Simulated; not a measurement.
# Quasiparticle gap of WTe2/WTe2 (multilayer of trigonal-prismatic sheets)

How far does one-shot GW move the PBEsol gap of WTe2/WTe2 (multilayer of trigonal-prismatic sheets)?

Method: PBEsol, then G0W0 on it, plane waves, PAW.

## (1) The starting structure

The cell holds 6 atoms: 2 W and 4 Te. Cell: a = 3.443 Å, b = 3.443 Å, c = 43.900 Å, α = 90.0°, β = 90.0°, γ = 120.0°. Regions: layer 1 (WTe2), 3 atoms (1 W and 2 Te); layer 2 (WTe2), 3 atoms (1 W and 2 Te). Vacuum lies along c.

The structure was relaxed with PBEsol-D3(BJ). The runs that relaxed it are not among those shown. Spin-orbit coupling is left out unless a step names it. The default PAW set here is soft_2. Its files were made with PBE. The Coulomb interaction is cut off across the vacuum.

## (2) Bands along the symmetry lines

Levels along a band path and on the mesh show where this functional puts the band edges.

This step: DFT, PBEsol, plane waves, PAW.

File input.yaml:

```yaml
crystal:
  lattice:
    - [3.4430240808, 0.0, 0.0]
    - [-1.7215120404, 2.9817463198, 0.0]
    - [0.0, 0.0, 43.9]
  atoms:
    - { symbol: W, position: [0.3333333333, 0.6666666667, 0.4237814012] }
    - { symbol: Te, position: [0.6666666667, 0.3333333333, 0.4653932267] }
    - { symbol: Te, position: [0.6666666667, 0.3333333333, 0.3822374174] }
    - { symbol: W, position: [0.6666666667, 0.3333333333, 0.5762185988] }
    - { symbol: Te, position: [0.3333333333, 0.6666666667, 0.6177625826] }
    - { symbol: Te, position: [0.3333333333, 0.6666666667, 0.5346067733] }
  periodic: [true, true, false]
kpoints:
  mp_grid: { grid: [6, 6, 1] }
  band_path:
    path:
      - [0, 0, 0]
      - [0.5, 0, 0]
      - [0.3333333333333, 0.3333333333333, 0]
      - [0, 0, 0]
    npoints: 10
hamiltonian:
  xc: pbesol
scf:
  occupations: { method: fermi_dirac, width: 0.02 }
  n_extra_bands: 6
output:
  eigenvalues: true
  write_density: true
  write_potential: true
  elf: true
  volumetric_format: npy
```

Command:

```console
$ dft run input.yaml --threads 3 --pin off --max-ram 92160MiB --backend cuda --events-out ev --progress --plain --runs-dir out --devices 1 --max-vram 13GiB
```

Numbers of over 12 decimals in the logs are rounded to 6 here.

The log of the run:

```text
scf.n_extra_bands = 6 over 46 filled bands (N_el = 92.0): the run solves 52 bands
GPUs: using 1 of 1 available (devices: 1).
Engine: dft, x86_64-unknown-linux-gnu
Pseudopotentials: kind: paw
Pseudopotential: W, paw, valence charge 14, recommended cutoff 420 eV (normal), W.paw
Pseudopotential: Te, paw, valence charge 16, recommended cutoff 420 eV (normal), Te.paw
Functional definition: PBEsol
  exchange = pbesol_x
  correlation = pbesol_c
device memory: the entry about to start is reckoned to put 5.9 GiB on a device that reports 32.1 GiB free (of which the cap on the GPU budget leaves the run 13.0 GiB)
GPU FFT provider: cuFFT
GPU libraries: cuBLAS 13.8.2, cuFFT 12.4.0, cuSOLVER 12.3.4
Crystal: 6 atoms, lattice volume = 450.687 Å³
Basis set: ecut = 420 eV, 8739 PW (Γ)
Bands: 52, of which v1, the nominal top of the filled ones, is band 46 counted from 1 (45 counted from 0)
Symmetry: 12 space group operations
Space group: P-3m1 (ITA 164), of the structure as read, at distance tolerance 7.7e-5 Å
k-points: 7 of 36
Non-local potential: W, projectors of the file, l = 0: 3, l = 1: 2, l = 2: 2, l = 3: 1
Non-local potential: Te, projectors of the file, l = 0: 2, l = 1: 2, l = 2: 2, l = 3: 2
PAW form: soft (Blöchl's): semilocal exchange-correlation on the pseudo side does not see the compensation charge
PAW frozen core: W, regenerated for the run's functional, and the local potential with it (the file was generated under x = pbe(κ = 0.804, μ = 0.219515), c = pbe(β = 0.066725))
PAW frozen core: Te, regenerated for the run's functional, and the local potential with it (the file was generated under x = pbe(κ = 0.804, μ = 0.219515), c = pbe(β = 0.066725))
PAW one-centre angular grid: W, 590 points (default); XC on 64 Gauss nodes
PAW one-centre angular grid: Te, 590 points (default); XC on 64 Gauss nodes
Initial density: superposition of atomic densities (neutral atoms: chi_scale 0, normalization atom), corrected by the library's trained network
Initial wavefunctions: pseudopotential atomic-orbital guess
GPU buffer pool allocated for 172800 grid points (all kernels)
GPU transforms: local potential and band sums: pruned to the plane-wave sphere, on 24×24×300
Functional: x = pbesol(κ = 0.804, μ = 0.123457), c = pbesol(β = 0.046)
SCF iter   1: F=—  HF=-48119.561796 eV  |F-HF|=—  |Δ(HF+E_count)|=         —  Δρ=2.82e-3  dr2=5.34e-2  ethr=1.77e-3  ⟨swp⟩=14.4  Hψ=2187  notcnv=0
preconditioner: auto → Resta (q_TF=auto, 2.094 Å⁻¹)  ε∞=3.2  [insulator: Δε(μ)=0.896 eV  Ē_g=7.034 eV  σ=0.020 eV  W_gap=1.00  n_scr=28 (ndim 8)  ℏωp=10.5 eV  f_vac=0.675  D(μ)=0.00/eV (n_scr^D=0)  ε∞_Penn≈3.2  vacuum switching on, ρ_ref=3.6e-3 e/Å³]
SCF iter   2: F=—  HF=-48119.561837 eV  |F-HF|=—  |Δ(HF+E_count)|=   4.10e-5  Δρ=1.61e-3  dr2=5.77e-2  ethr=5.81e-5  ⟨swp⟩=4.9  Hψ=852  notcnv=0  defer=10
SCF iter   3: F=—  HF=-48119.559909 eV  |F-HF|=—  |Δ(HF+E_count)|=   1.93e-3  Δρ=1.06e-3  dr2=1.10e-2  ethr=5.81e-5  ⟨swp⟩=3.7  Hψ=562  notcnv=0  defer=10
SCF iter   4: F=—  HF=-48119.560690 eV  |F-HF|=—  |Δ(HF+E_count)|=   7.81e-4  Δρ=4.16e-4  dr2=1.39e-3  ethr=1.20e-5  ⟨swp⟩=2.6  Hψ=534  notcnv=0  defer=10
SCF iter   5: F=—  HF=-48119.561055 eV  |F-HF|=—  |Δ(HF+E_count)|=   3.65e-4  Δρ=1.55e-4  dr2=3.96e-4  ethr=1.51e-6  ⟨swp⟩=3.1  Hψ=611  notcnv=0  defer=10
SCF iter   6: F=—  HF=-48119.560675 eV  |F-HF|=—  |Δ(HF+E_count)|=   3.80e-4  Δρ=3.91e-5  dr2=1.45e-5  ethr=4.30e-7  ⟨swp⟩=3.0  Hψ=549  notcnv=0  defer=10
SCF iter   7: F=—  HF=-48119.561496 eV  |F-HF|=—  |Δ(HF+E_count)|=   8.21e-4  Δρ=1.65e-5  dr2=3.33e-6  ethr=1.58e-8  ⟨swp⟩=3.6  Hψ=825  notcnv=0  defer=10
SCF iter   8: F=—  HF=-48119.561498 eV  |F-HF|=—  |Δ(HF+E_count)|=   1.58e-6  Δρ=4.63e-6  dr2=2.42e-7  ethr=3.62e-9  ⟨swp⟩=3.0  Hψ=536  notcnv=0  defer=10
SCF iter   9: F=-48119.561498 eV  HF=-48119.561498 eV  |F-HF|=7.87e-9  |Δ(HF+E_count)|=   1.05e-7  Δρ=1.31e-6  dr2=2.10e-8  ethr=1.09e-10  ⟨swp⟩=14.4  Hψ=1410  notcnv=0
SCF 1 converged in 9 iterations: F = -48119.561498 eV  dr2 = 2.10e-8
  greatest PAW one-centre occupation: 1.000 electrons in one spin orbital (limit 2), on the W atom at site 3 (counted from 0), in its partial waves of l = 0
device memory: the entry about to start is reckoned to put 4.2 GiB on a device that reports 31.4 GiB free (of which the cap on the GPU budget leaves the run 13.0 GiB)
NSCF: frozen V_eff on 31 k-points
WARN: The output density's exchange-correlation potential varies sharply where the density is thin. Do not read a vacuum level from v_tot or v_xc, or from such a field of the output density. On a cell that repeats whose density bears no net charge and no dipole along the vacuum's axis use v_es (v_loc + v_h of the components); under efield.dipole_correction with no amplitude use v_es + v_field, which holds any externa [...]
SCF converged after 9 iterations
Free energy (F): -48119.561498 eV
Harris-Foulkes:  -48119.561498 eV  (|F-HF|=7.87e-9)
Internal energy: -48119.561498 eV  (E = F + TS)
E sigma→0 (E₀):  -48119.561498 eV
Fermi energy:    -4.098279 eV
--- Per-component energies (eV) ---
  E_band       = -2815.306782
  E_kinetic    = 1634.550509
  E_local      = -506008.591478  (includes V_loc(G=0)·N_el)
  E_nonlocal   = -1221.369819
  E_hartree    = 252729.588230
  E_xc         = -1027.878735
  E_vxc        = -899.298748  (∫ρ·V_xc dr)
  E_paw        = -35213.986920  (= ΣΔE_a)
  E_vpaw       = -1779.691128  (= ΣTr[D̂ρ^β])
  E_aug_tail   = -0.000874  (compensation charges beyond the density's cutoff)
  E_ewald      = 240986.184743
  E_core_change = 1.942845  (= ΣΔE_core)
  E_smearing   = -0.000000  (= −TS)
  E_closure    = -0.000000  (closes the sum)
  Σ components = -48119.561498   (vs F -48119.561498, Δ=0.00e0)
--- Band table (eV; the first three rows and the last of 7) ---
  k-point 0: bands = [... 42 lower, -5.4794, -5.4402, -5.4402, -4.5456, -1.4250 (-1.4250°), -1.4250 (-1.4250°), -1.2581, -1.2581, ... 2 higher]
  k-point 1: bands = [... 42 lower, -5.8926, -5.6688, -5.5846, -5.0369, -2.6090, -2.4371, -2.1561, -2.0159, ... 2 higher]
  k-point 2: bands = [... 42 lower, -6.0651, -5.8854, -5.4053, -5.2489, -3.1653, -2.8506, -2.6980, -2.4928, ... 2 higher]
  k-point 6: bands = [... 42 lower, -6.7023, -6.7023, -4.8969, -4.6204, -3.3309, -3.3309, -3.2083, -2.3940, ... 2 higher]
  ° read free of the cell's end (the report's vacuum.weakly_bound_levels)
```

Wall time 8.1 s (1 × NVIDIA H100 80GB HBM3 (shared by 6 runs) with 3 threads of AMD EPYC 7R13 (Zen 3), shared host); peak memory 1 GiB; 7.7 s of CPU time.

In the SCF lines HF is the Harris–Foulkes energy and dr2 the Hartree energy of the density residual, in eV; the loop may stop once dr2 is under the threshold and the program's other checks hold. Hψ counts applications of the Hamiltonian.

This step gave:

| Property | Result |
| --- | --- |
| filled bands | 46 |
| gap | 0.8433 eV |
| valence top at | Γ |
| conduction bottom at | k = (0.200, 0.200, 0.000) |
| least direct gap | 1.290 eV |
| cell height | 43.90 Å |
| thickness between outer atoms | 10.34 Å |
| ionisation potential (top face) | 4.546 eV |
| electron affinity (top face) | 3.702 eV |

Over mesh and path the gap is 0.843 eV, from k = Γ to k = (0.200, 0.200, 0.000). The least direct gap found is 1.290 eV, at k = (0.333, 0.333, 0.000). On the 6×6×1 mesh alone the same run gives 0.930 eV, so that mesh misses an edge of PBEsol: 0.930 − 0.843 = +0.087 eV. The program's warnings for this run: xc potential rough in thin density.

The electronic bands at the labelled points (eV, zero at the top of the highest nominally filled band):

```csv
point,band 43,band 44,band 45,band 46,band 47,band 48,band 49,band 50
Γ,-0.93,-0.89,-0.89,0.00,3.12,3.12,3.29,3.29
halfway,-1.25,-1.19,-1.11,-1.09,1.36,1.70,2.11,2.35
M,-1.30,-1.24,-0.62,-0.34,1.87,1.88,1.90,2.22
halfway,-2.24,-2.00,-0.64,-0.36,1.65,1.74,1.98,2.36
K,-2.16,-2.16,-0.35,-0.07,1.21,1.21,1.34,2.15
halfway,-1.30,-1.22,-0.81,-0.65,0.93,1.42,1.88,2.02
Γ,-0.93,-0.89,-0.89,0.00,3.12,3.12,3.29,3.29
```

Valence density in the ca plane at fractional y = 0.333, with atoms of Te and W within 0.2 Å of it. It is the smooth field of the valence electrons, not physical close to the nuclei.

Ten steps, logarithmic in the rise over the least value, from '0' (0 e/Å³) to '9' (15 e/Å³), each cell a mean:
```
00000000000000001234433222223443211111222345
00000000000000001357863221235786321001122467
00000000000000002379984211237998421001113577
00000000000000002369974211236997421001123577
00000000000000001246643222234664311011222356
00000000000000000123332222222332210112222233
00000000000000000011222233222211100122332222
00000000000000000011112233221111000123332211
00000000000000000112222222222222110122222222
```
Columns run along c (16.0 Å, from fractional 0.22 to 0.59 of the cell), rows up along a (3.4 Å). Atoms in or near the plane, at fractional coordinates: Te at (0.47, 0.67), Te at (0.38, 0.67), W at (0.58, 0.67).

Electrostatic potential energy in the ca plane at fractional y = 0.333, with atoms of Te and W within 0.2 Å of it. With pseudopotentials it is smooth inside the atoms' cores, unlike the true potential.

Values in eV, 5 rows by 16 columns, each cell a mean:
```
  0   0   0   0   0  -1 -13 -14 -10  -6 -16 -15  -3  -4  -7 -23
  0   0   0   0   0  -1 -10   8 -13  -7  -2  -3  -5  -2  -9 -26
  0   0   0   0   0  -1 -13 -13 -10  -6 -15 -14  -3  -3  -7 -23
  0   0   0   0   0   0  -4  -7  -9 -12  -7  -5  -2 -10 -11  -7
  0   0   0   0   0   0  -3  -6  -9 -12  -6  -5  -2 -11 -12  -6
```
Columns run along c (16.0 Å, from fractional 0.22 to 0.59 of the cell; values clipped at the 3rd and 97th percentile), rows up along a (3.4 Å). Atoms in or near the plane, at fractional coordinates: Te at (0.47, 0.67), Te at (0.38, 0.67), W at (0.58, 0.67).

## (3) G0W0 on the 9×9×1 mesh

G0W0 replaces the xc potential by a self-energy built once from the orbitals of the start. Levels are corrected in the window of bands that the input names, at points of the mesh.

This step: G0W0 on PBEsol, plane waves, PAW.

input.yaml, the sections that differ from step 2:

```yaml
kpoints:
  mp_grid: { grid: [9, 9, 1] }
scf:
  occupations: { method: fixed }
  convergence: { dr2_threshold: 1.0e-10 }
gw:
  n_empty_bands: 599
  ecut_chi: 70.0
  qp_bands: [v2, c2]
  qp_kpoints: band_edges
  screening: { model: contour_deformation }
# crystal, hamiltonian: as in step 2
# output: removed
```

The log of the run:

```text
GPUs: using 1 of 1 available (devices: 1).
[...]
GPU FFT provider: cuFFT
GPU libraries: cuBLAS 13.8.2, cuFFT 12.4.0, cuSOLVER 12.3.4
Crystal: 6 atoms, lattice volume = 450.687 Å³
Basis set: ecut = 420 eV, 8739 PW (Γ)
Bands: 56, of which v1, the nominal top of the filled ones, is band 46 counted from 1 (45 counted from 0)
Symmetry: 12 space group operations
[...]
k-points: 12 of 81
[...]
GPU buffer pool allocated for 172800 grid points (all kernels)
[...]
SCF iter   1: F=—  HF=-48119.566787 eV  |F-HF|=—  |Δ(HF+E_count)|=         —  Δρ=2.81e-3  dr2=5.21e-2  ethr=1.77e-3  ⟨swp⟩=7.0  Hψ=3074  notcnv=0  defer=87
[...]
SCF iter  13: F=-48119.566555 eV  HF=-48119.566555 eV  |F-HF|=3.64e-11  |Δ(HF+E_count)|=  1.75e-10  Δρ=1.84e-8  dr2=1.28e-11  ethr=1.00e-12  ⟨swp⟩=2.4  Hψ=1619  notcnv=0
SCF 1 converged in 13 iterations: F = -48119.566555 eV  dr2 = 1.28e-11
[...]
NSCF: frozen V_eff on 12 k-points
the band table was solved once the SCF had ended and its energy, with any forces and stress, was formed, with the checks that follow a solve (3583 applications of the Hamiltonian). They found nothing against the state; the energy, forces and stress were not computed again (output.eigenvalues in the input reference)
[...]
G₀W₀ screening: q 1/12
[... further progress lines ...]
[...]
SCF converged after 13 iterations
Free energy (F): -48119.566555 eV
[...]
Internal energy: -48119.566555 eV  (E = F + TS)
E sigma→0 (E₀):  -48119.566555 eV
Fermi energy:    -4.546095 eV
[...]
--- Band table (eV; the first three rows and the last of 12) ---
  k-point 0: bands = [... 42 lower, -5.4808, -5.4416, -5.4416, -4.5461, -1.4260 (-1.4260°), -1.4260 (-1.4260°), -1.2590 (-1.2590°), -1.2590 (-1.2590°), ... 6 higher]
  k-point 1: bands = [... 42 lower, -5.6982, -5.5442, -5.5062, -4.7024, -1.9896, -1.9277, -1.9114, -1.8139, ... 6 higher]
  k-point 2: bands = [... 42 lower, -5.8553, -5.7919, -5.7008, -5.4568, -3.0637, -2.7690, -2.2964, -2.2412, ... 6 higher]
  k-point 11: bands = [... 42 lower, -6.7032, -6.7032, -4.9003, -4.6239, -3.3328, -3.3328, -3.2095, -2.3953, ... 6 higher]
  ° read free of the cell's end (the report's vacuum.weakly_bound_levels)
--- G₀W₀: contour deformation, 7 samples at zero and on the imaginary axis and 2 off it, 81 q-points, 599 empty bands' worth ---
  eigenvalues of the whole cell's RPA ε∞ on this k-mesh (on a slab, of 1 + 4πα/V) = 1.2806, 6.5735, 6.5735; static W/v taken at q = 0 is 0.310151
  bands read: the sum over 645 bands ends inside a degenerate multiplet in 2 slots, whose members it reads at an even weight; the widest, k=0: bands 645 to 646 (counted from 1) at 1/2 each
  gw.qp_kpoints: band_edges: 10 of 12 stored k-points solved, in 1 pass; an edge of the gap read off the rows below is read off those points alone
    valence top: of the k-points left out ik 5 came nearest to being solved in a further pass, in band 46 (counted from 1, as in the quasiparticle table): it holds the edge there only if its correction is more favourable than any solved in that band by at least 0.552 eV; those differ by 0.165 eV
    conduction bottom: of the k-points left out ik 2 came nearest to being solved in a further pass, in band 47 (counted from 1, as in the quasiparticle table): it holds the edge there only if its correction is more favourable than any solved in that band by at least 0.522 eV; those differ by 0.111 eV
    ik  band        ε_KS         Σx   Σc(E_QP)       V_xc       Z   E_QP_lin       E_QP  E_QP is
     0    45     -5.4416   -19.7532     0.9771   -18.8659  0.7368    -5.3520    -5.3517  root
     0    46     -4.5461   -18.1080     0.4611   -17.6997  0.7459    -4.4933    -4.4932  root
     0    47     -1.4260   -12.7838    -3.7983   -17.0661  0.7346    -0.9339    -0.9419  root
     0    48     -1.4260   -12.7838    -3.7983   -17.0661  0.7346    -0.9339    -0.9419  root
     1    45     -5.5062   -17.9168     1.0933   -16.7675  0.7367    -5.5624    -5.5622  root
     1    46     -4.7024   -17.9149     0.6154   -17.3185  0.7486    -4.6834    -4.6834  root
     1    47     -1.9896   -12.4661    -3.7810   -16.7109  0.7333    -1.5160    -1.5258  root
     1    48     -1.9277   -12.7498    -3.7639   -17.0369  0.7410    -1.3946    -1.4045  root
     3    45     -5.4072   -17.7313     1.1674   -16.4917  0.7414    -5.4795    -5.4794  root
     3    46     -5.2510   -17.9830     1.0512   -16.8904  0.7420    -5.2924    -5.2924  root
     3    47     -3.1671   -13.4400    -3.7012   -17.6133  0.7344    -2.6887    -2.6950  root
     3    48     -2.8521   -13.2465    -3.8091   -17.5322  0.7312    -2.3678    -2.3755  root
     4    45     -5.1901   -16.7426     1.1119   -15.4959  0.7538    -5.3253    -5.3249  root
     4    46     -4.9232   -17.0026     0.9866   -15.9147  0.7563    -5.0246    -5.0244  root
     4    47     -2.7571   -13.4383    -3.9888   -17.9132  0.7266    -2.2623    -2.2710  root
     4    48     -2.7058   -15.9626    -4.1147   -20.6452  0.7109    -2.1258    -2.1379  root
     6    45     -5.3722   -18.4519     1.0037   -17.4609  0.7275    -5.3595    -5.3595  root
     6    46     -5.2385   -18.5367     0.9288   -17.6299  0.7318    -5.2165    -5.2165  root
     6    47     -3.5298   -13.0320    -3.2683   -16.7304  0.7449    -3.0954    -3.0997  root
     6    48     -3.0780   -13.0679    -3.5244   -17.0550  0.7389    -2.6092    -2.6153  root
     7    45     -5.2353   -17.2436     0.8820   -16.3156  0.7371    -5.2814    -5.2813  root
     7    46     -5.0678   -17.4794     0.8229   -16.6285  0.7402    -5.0959    -5.0959  root
     7    47     -3.2869   -13.8390    -3.5550   -17.8680  0.7352    -2.8071    -2.8130  root
     7    48     -2.8454   -13.7700    -3.7625   -18.0160  0.7289    -2.3539    -2.3619  root
     8    45     -5.2286   -16.4289     0.8333   -15.5082  0.7406    -5.3162    -5.3160  root
     8    46     -4.9410   -17.0410     0.7138   -16.2867  0.7429    -4.9815    -4.9814  root
     8    47     -2.7828   -15.3966    -4.0457   -19.9835  0.7152    -2.2306    -2.2415  root
     8    48     -2.6745   -15.3452    -4.1411   -20.0254  0.7116    -2.1240    -2.1355  root
     9    45     -5.2529   -17.7905     0.7746   -17.0336  0.7279    -5.2352    -5.2352  root
     9    46     -5.0960   -17.9102     0.7101   -17.2258  0.7316    -5.0703    -5.0703  root
     9    47     -3.5877   -13.4374    -3.2466   -17.1165  0.7430    -3.1509    -3.1551  root
     9    48     -2.9920   -13.2979    -3.5513   -17.3064  0.7362    -2.5287    -2.5348  root
    10    45     -5.1413   -16.9878     0.5771   -16.4076  0.7312    -5.1444    -5.1444  root
    10    46     -4.8967   -17.4390     0.4256   -17.0506  0.7327    -4.8595    -4.8595  root
    10    47     -3.1428   -14.3018    -3.6336   -18.4212  0.7311    -2.6504    -2.6570  root
    10    48     -2.8958   -14.7535    -3.8691   -19.1384  0.7224    -2.3711    -2.3801  root
    11    45     -4.9003   -16.9728     0.3522   -16.6329  0.7326    -4.8880    -4.8880  root
    11    46     -4.6239   -17.5364     0.1732   -17.4267  0.7325    -4.5605    -4.5604  root
    11    47     -3.3328   -14.9959    -3.6664   -19.1973  0.7261    -2.7902    -2.7978  root
    11    48     -3.3328   -14.9959    -3.6664   -19.1973  0.7261    -2.7902    -2.7978  root
```

Elapsed: 98 s, on 1 × NVIDIA H100 80GB HBM3 (shared by 6 runs) with 3 threads; peak memory 3.2 GiB.

This step gave:

* bands summed: 645
* plane waves in the screening matrix: 629
* q-points in the mesh: 81
* G0W0 gap over the corrected points: 1.338 eV
* k of the valence top: 0, 0, 0
* k of the conduction bottom: 0.2222, 0.2222, 0
* starting gap on the mesh: 0.9584 eV
* Z at the valence top: 0.7459
* Z at the conduction bottom: 0.7430
* least direct G0W0 gap over the corrected points: 1.763 eV

Over 10 of 12 irreducible mesh points the G0W0 gap is 1.338 eV, from k = Γ to k = (0.222, 0.222, 0.000). The PBEsol gap of this run on the mesh is 0.958 eV. The two states that bound the G0W0 gap lie that far apart at the start, so the correction of the gap is 1.338 − 0.958 = +0.380 eV. The start of this run differs from the step before in mesh (6×6×1 and 9×9×1).

Labels follow the order of the start: v1 is the top filled band, c1 the lowest empty one; levels that stay degenerate share a row, the window can cut a multiplet, doubted levels are not marked in this list, bands outside the window were not corrected, and the list may be a part of the corrected levels. Levels before and after the correction, in eV, zero at the valence-band top of each column:

```csv
,conduction bottom,valence top
Kohn-Sham,0.96,0.00
G0W0,1.34,0.00
```

```csv
,level,occupation,energy (eV)
Kohn-Sham,Γ v2,2,-0.896
Kohn-Sham,Γ v1,2,0.000
Kohn-Sham,Γ c1-c2,0,3.120
Kohn-Sham,(0.222 0.222 0) v2,2,-0.707
Kohn-Sham,(0.222 0.222 0) v1,2,-0.550
Kohn-Sham,(0.222 0.222 0) c1,0,0.958
Kohn-Sham,(0.222 0.222 0) c2,0,1.554
G0W0,Γ v2,2,-0.859
G0W0,Γ v1,2,0.000
G0W0,Γ c1-c2,0,3.551
G0W0,(0.222 0.222 0) v2,2,-0.742
G0W0,(0.222 0.222 0) v1,2,-0.577
G0W0,(0.222 0.222 0) c1,0,1.338
G0W0,(0.222 0.222 0) c2,0,1.958
```

The parts of the quasiparticle energy for the two states that bound the G0W0 gap, in eV on the run's own scale (QP = start + Σx + Σc − Vxc, with Σc at the quasiparticle energy):

```csv
edge,k,band,start,Σx,Σc,Vxc,Z,QP
valence top,Γ,46,−4.546,−18.108,0.461,−17.700,0.746,−4.493
conduction bottom,"(0.222, 0.222, 0.000)",47,−3.588,−13.437,−3.247,−17.116,0.743,−3.155
```

(Part 1 of 2 ends here.)

[Paths, hosts, dates, memory and timing lines, banners, echoed tables and standing remarks are left out of the program output.]

[Logs are printed without paths, hosts, clocks, repeated set-up lines and the standing remarks that a program may print on its own settings, such as how far it seeks lower states.]

[Runs of the session that timed out or met a known fault of the program may be left out.]

[Cells called generated may have been cut or substituted from an entry of the Crystallography Open Database or the Materials Project.]

[Hosts, paths, dates, database ids (printed as entryN), source tags and the programs' standing remarks are cut or masked in the printed files.]
